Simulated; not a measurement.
# Simulated STM of Ag(100)-p(2x2)-O, top site, part 3 of 3

What would an STM show on Ag(100)-p(2x2)-O, top site at several biases?

Plane-wave DFT, PBE, built-in PAW (the session's first sound run).

So far. Step 2 (Relaxation): The work function of the upper face is 6.43 eV. Step 3 (Band densities for the images): Over the biases and setpoints the corrugation runs from 0.82 to 1.5 Å.

### Step 4. The same run with other settings

Level of this step: plane-wave DFT, PBE, built-in PAW; Tersoff-Hamann images.

A run with a changed input: it repeats the earlier run that gave the images with kpoints.mp_grid.grid from [10, 10, 1] to [3, 3, 1]; its output block differs too.

File input.yaml:

```yaml
crystal:
  lattice:
    - [5.7841334701, 0.0, 0.0]
    - [0.0, 5.7841334701, 0.0]
    - [0.0, 0.0, 25.2867862347]
  atoms:
    - { symbol: Ag, position: [0.25, 0.25, 0.3361439418] }
    - { symbol: Ag, position: [0.25, 0.75, 0.3361439418] }
    - { symbol: Ag, position: [0.75, 0.25, 0.3361439418] }
    - { symbol: Ag, position: [0.75, 0.75, 0.3361439418] }
    - { symbol: Ag, position: [0.0, 0.0, 0.4170162195] }
    - { symbol: Ag, position: [0.0, 0.5, 0.4170162195] }
    - { symbol: Ag, position: [0.5, 0.0, 0.4170162195] }
    - { symbol: Ag, position: [0.5, 0.5, 0.4170162195] }
    - { symbol: Ag, position: [0.2508837917, 0.2508837917, 0.5006493333] }
    - { symbol: Ag, position: [0.2508837917, 0.7491162083, 0.5006493333] }
    - { symbol: Ag, position: [0.7491162083, 0.2508837917, 0.5006493333] }
    - { symbol: Ag, position: [0.7491162083, 0.7491162083, 0.5006493333] }
    - { symbol: Ag, position: [0.0, 0.0, 0.5791510614] }
    - { symbol: Ag, position: [0.0, 0.5, 0.5863492508] }
    - { symbol: Ag, position: [0.5, 0.0, 0.5863492508] }
    - { symbol: Ag, position: [0.5, 0.5, 0.5819287631] }
    - { symbol: O, position: [0.0, 0.0, 0.6557323617] }
kpoints:
  mp_grid: { grid: [3, 3, 1] }
hamiltonian:
  xc: pbe
scf:
  occupations: { method: fermi_dirac, width: 0.05 }
  convergence: { dr2_threshold: 1.0e-09 }
  n_extra_bands: 33
efield:
  axis: 3
  dipole_correction: true
  ramp_position: 0.97
  ramp_width: 0.06
output:
  band_densities: [{ e_range: [-0.5, 0] }, { e_range: [0, 0.5] }]
  write_potential: true
  write_density: true
  volumetric_format: npy
```

Run with:

```bash
> dft run input.yaml --threads 8 --pin off --max-ram 12288MiB --backend cpu --events-out ev --progress --plain --runs-dir out
```

Numbers of over 12 decimals in the logs are rounded to 6 here.

Output:

```text
[...]
Crystal: 17 atoms, lattice volume = 846.000 Å³
Basis set: ecut = 420 eV, 16625 PW (Γ)
Bands: 188, of which v1, the nominal top of the filled ones, is band 155 counted from 1 (154 counted from 0)
Symmetry: 8 space group operations
[...]
k-points: 3 of 9
[...]
SCF iter   1: F=—  HF=-122008.924610 eV  |F-HF|=—  |Δ(HF+E_count)|=         —  Δρ=2.24e-3  dr2=1.97e-1  ethr=1.77e-3  p=-0.395 e·Å  D=-8.45e-2 V/Å  ΔV_dip=2.14 eV  dr2_dipole=6.27e-3  V_vac-E_F(+/−)=6.09/3.96 eV  ⟨swp⟩=7.7  Hψ=2420  notcnv=0  defer=23
[...]
SCF iter  12: F=-122008.931929 eV  HF=-122008.931929 eV  |F-HF|=2.33e-10  |Δ(HF+E_count)|=   2.28e-9  Δρ=1.77e-7  dr2=3.04e-10  ethr=1.00e-12  p=-0.408 e·Å  D=-8.73e-2 V/Å  ΔV_dip=2.21 eV  dr2_dipole=5.18e-17  V_vac-E_F(+/−)=6.31/4.11 eV  ⟨swp⟩=21.3  Hψ=2520  notcnv=0
SCF 1 converged in 12 iterations: F = -122008.931929 eV  dr2 = 3.04e-10
[...]
SCF converged after 12 iterations
Free energy (F): -122008.931929 eV
[...]
Internal energy: -122008.838696 eV  (E = F + TS)
E sigma→0 (E₀):  -122008.885313 eV
Entropy (-TS):   -0.093234 eV (-5.484 meV/atom)
Fermi energy:    2.215497 eV
Dipole field:    D = -0.087253 V/Å  (p = -0.407935 e·Å, saw-weighted, corrected)
Work function:   Φ+ = 6.3119 eV   Φ− = 4.1056 eV
[...]
--- Band table (eV) ---
  k-point 0: bands = [... 151 lower, 1.6298, 1.6298, 1.6668, 1.7310, 2.1983, 2.2069, 2.4649, 2.8736, ... 29 higher]
  k-point 1: bands = [... 151 lower, 1.3913, 1.7352, 2.2462, 2.2908, 2.3283, 3.0680, 3.1920, 3.4020, ... 29 higher]
  k-point 2: bands = [... 151 lower, 0.5957, 0.7532, 1.4365, 1.6826, 1.8606, 2.3314, 2.7174, 2.9627, ... 29 higher]
--- Band densities, each state counted as filled ---
  window                                       electrons  max residual (eV)  cut levels
  e_range: [-0.5, 0]                            2.444444             2.2e-6           0
  e_range: [0, 0.5]                             3.777778             3.3e-5           0
```

Elapsed: 20 s, on 8 threads of Arm Neoverse N1, shared host; peak memory 2.2 GiB.

```csv
quantity,this run,earlier run,difference
"work function, upper face (eV)",6.312,6.431,-0.12
"work function, lower face (eV)",4.106,4.205,-0.099
dipole along the normal (e·Å),-0.4079,-0.4115,0.0036
decay constant at -0.5 V (Å⁻¹),1.519,1.508,0.011
"corrugation at -0.5 V, setpoint from 3.5 Å (Å)",1.710,1.544,0.17
decay constant at +0.5 V (Å⁻¹),1.325,1.363,-0.038
"corrugation at +0.5 V, setpoint from 3.5 Å (Å)",0.7778,0.9754,-0.20
```

What moves beyond 0.01 in its unit (for the dipole 0.5 % and 5e-5 e·Å, for corrugations under 0.1 Å a tenth of their size): corrugation at +0.5 V, setpoint from 3.5 Å (-0.198 Å), corrugation at -0.5 V, setpoint from 3.5 Å (+0.166 Å), work function, upper face (-0.119 eV), work function, lower face (-0.0995 eV) and decay constant at +0.5 V (-0.0378 Å⁻¹), among others.

The change shows in the results, which are not taken further.

### Step 5. A changed input: efield.ramp_width = 0.15

Another changed input: it repeats the earlier run that gave the images with efield.ramp_width from 0.06 to 0.15; its output block differs too.

input.yaml, as its differences from that of step 4:

```diff
@@ -24,3 +24,3 @@
 kpoints:
-  mp_grid: { grid: [3, 3, 1] }
+  mp_grid: { grid: [10, 10, 1] }
 hamiltonian:
@@ -35,3 +35,3 @@
   ramp_position: 0.97
-  ramp_width: 0.06
+  ramp_width: 0.15
 output:
```

Output:

```text
[...]
Crystal: 17 atoms, lattice volume = 846.000 Å³
Basis set: ecut = 420 eV, 16625 PW (Γ)
Bands: 188, of which v1, the nominal top of the filled ones, is band 155 counted from 1 (154 counted from 0)
Symmetry: 8 space group operations
[...]
k-points: 21 of 100
[...]
SCF iter   1: F=—  HF=-122009.216921 eV  |F-HF|=—  |Δ(HF+E_count)|=         —  Δρ=1.91e-3  dr2=8.63e-2  ethr=1.77e-3  p=-0.398 e·Å  D=-8.51e-2 V/Å  ΔV_dip=2.15 eV  dr2_dipole=2.52e-2  V_vac-E_F(+/−)=6.28/4.13 eV  ⟨swp⟩=7.4  Hψ=16525  notcnv=0  defer=260
[...]
SCF iter  11: F=-122009.236156 eV  HF=-122009.236156 eV  |F-HF|=3.49e-10  |Δ(HF+E_count)|=   4.76e-9  Δρ=1.28e-7  dr2=1.67e-10  ethr=1.00e-12  p=-0.412 e·Å  D=-8.80e-2 V/Å  ΔV_dip=2.23 eV  dr2_dipole=2.44e-12  V_vac-E_F(+/−)=6.43/4.20 eV  ⟨swp⟩=22.2  Hψ=18667  notcnv=0
WARN: efield: at this solve's end the planar-averaged density reaches 1.12e-5 e/Å³ inside the ramp window [0.9305, 0.1595] (bound 1e-5 e/Å³); the window's nearer edge stands 4.47 Å from this solve's nearest atom along the axis. Its work functions, free energy, forces, stress, dipole, levels and responses can be off, and this figure does not tell by how much. A short vacuum, a low `basis.ecutwfc` or `basis.ecutrho_ratio` and negative occupations (`scf.occupations.method`) can put density there. See the manual's quickstart, § The vacuum guard
SCF 1 converged in 11 iterations: F = -122009.236156 eV  dr2 = 1.67e-10
[...]
SCF converged after 11 iterations
Free energy (F): -122009.236156 eV
[...]
Internal energy: -122009.189292 eV  (E = F + TS)
E sigma→0 (E₀):  -122009.212724 eV
Entropy (-TS):   -0.046864 eV (-2.757 meV/atom)
Fermi energy:    1.974475 eV
Dipole field:    D = -0.088027 V/Å  (p = -0.411552 e·Å, saw-weighted, corrected)
Work function:   Φ+ = 6.4308 eV   Φ− = 4.2047 eV
[...]
Vacuum region:   at the solve's end the planar-averaged density reaches 1.12e-5 e/Å³ inside the ramp window [0.9305, 0.1595] (bound 1e-5 e/Å³)
[...]
--- Band table (eV; the first three rows and the last of 21) ---
  k-point 0: bands = [... 151 lower, 1.5838, 1.5838, 1.6039, 1.6935, 2.1348, 2.1487, 2.3766, 2.8220, ... 29 higher]
  k-point 1: bands = [... 151 lower, 1.4330, 1.6081, 1.6574, 1.7395, 2.2368, 2.4119, 2.6731, 2.8783, ... 29 higher]
  k-point 2: bands = [... 151 lower, 1.3706, 1.5485, 1.8577, 1.8758, 2.4651, 2.5179, 2.8511, 3.0478, ... 29 higher]
  k-point 20: bands = [... 151 lower, 0.2158, 0.3290, 1.2282, 1.5515, 1.5515, 2.2177, 2.5054, 2.5054, ... 29 higher]
--- Band densities, each state counted as filled ---
  window                                       electrons  max residual (eV)  cut levels
  e_range: [-0.5, 0]                            4.000000             2.5e-6           0
  e_range: [0, 0.5]                             2.520000             2.1e-5           0
```

It took 2.2 min on 8 threads; peak memory 7 GiB.

Numbers from this step:

* dipole along the normal: -0.4116 e·Å

Tip height over the top atom over a1 and a2. Constant current at the density 1.032e-06 e/Å^3, sample bias -0.5 V.

Ten even steps from '0' (2.36 Å) to '9' (3.90 Å):
```
99999877655567789999
99998876654566788999
99998876544456788999
99888766543456678889
88887765433345677888
77776654322234566777
77666543211123456667
66655432100012345566
55544321000001234455
55443321000001233445
55544321000001234455
66655432100012345566
77666543211123456667
77776654322234566777
88887765433345677888
99888766543456678889
99998876544456788999
99998876654566788999
99999877655567789999
99999877655567789999
```
Columns: a1 from 0 to 0.95; rows upwards: a2 from 0 to 0.95.

Tip height over the top atom over a1 and a2. Constant current at the density 1.118e-06 e/Å^3, sample bias +0.5 V.

Ten even steps from '0' (2.96 Å) to '9' (3.94 Å):
```
99988764321234678899
99987654321234567899
98887653211123567888
88776543210123456778
77665432100012345667
66554321100011234556
44433211000001123344
33322110000000112233
22211000000000001122
11110000000000000111
22211000000000001122
33322110000000112233
44433211000001123344
66554321100011234556
77665432100012345667
88776543210123456778
98887653211123567888
99987654321234567899
99988764321234678899
99998764321234678999
```
Columns: a1 from 0 to 0.95; rows upwards: a2 from 0 to 0.95.

```csv
quantity,this run,earlier run,difference
"work function, upper face (eV)",6.431,6.431,8.0e-5
"work function, lower face (eV)",4.205,4.205,-3.3e-4
dipole along the normal (e·Å),-0.4116,-0.4115,-4.7e-5
decay constant at -0.5 V (Å⁻¹),1.508,1.508,6.1e-5
"corrugation at -0.5 V, setpoint from 3.5 Å (Å)",1.544,1.544,-5.2e-6
decay constant at +0.5 V (Å⁻¹),1.363,1.363,-1.5e-4
"corrugation at +0.5 V, setpoint from 3.5 Å (Å)",0.9754,0.9754,5.5e-6
```

Nothing in the table moves by 0.01 in its unit (for the dipole 0.5 % and 5e-5 e·Å).

### Step 6. What came out

```yaml
work_function: 6.43 eV
filled_states_sample_bias_minus_0p1_v_setpoint_the_mean_density_at_3p5_a: corrugation 0.86 Å, highest 1.3 Å off the nearest upper atom (O)
filled_states_sample_bias_minus_0p5_v_setpoint_the_mean_density_at_3p5_a: corrugation 1.5 Å, highest over O
filled_states_sample_bias_minus_1_v_setpoint_the_mean_density_at_3p5_a: corrugation 1.2 Å, highest over O
empty_states_sample_bias_plus_0p1_v_setpoint_the_mean_density_at_3p5_a: corrugation 1.5 Å, highest over O
empty_states_sample_bias_plus_0p5_v_setpoint_the_mean_density_at_3p5_a: corrugation 0.98 Å, highest over O
empty_states_sample_bias_plus_1_v_setpoint_the_mean_density_at_3p5_a: corrugation 0.82 Å, highest over O
```

The bright spots lie over a site between the upper atoms or, by bias and height, over O in the filled states and over O in the empty states, with corrugations from 0.82 to 1.5 Å. Between 3 and 5 Å the density falls as exp(−2κz) with κ from 1.33 to 1.53 Å⁻¹, so the current drops by a factor of 14 to 21 per ångström. Windows of 0.1 eV or less hold few states of the mesh, so their images are sensitive to sampling. The Tersoff-Hamann model takes an s-wave tip and leaves out forces between tip and sample. The in-plane cell was held at the value typed in, not relaxed. Spin-orbit coupling is left out, which matters for the bands of elements this heavy.

[Logs are printed without paths, hosts, clocks, repeated set-up lines and the standing remarks that a program may print on its own settings, such as how far it seeks lower states.]

[Hosts, paths, dates, database ids (printed as entryN), source tags and the programs' standing remarks are cut or masked in the printed files.]
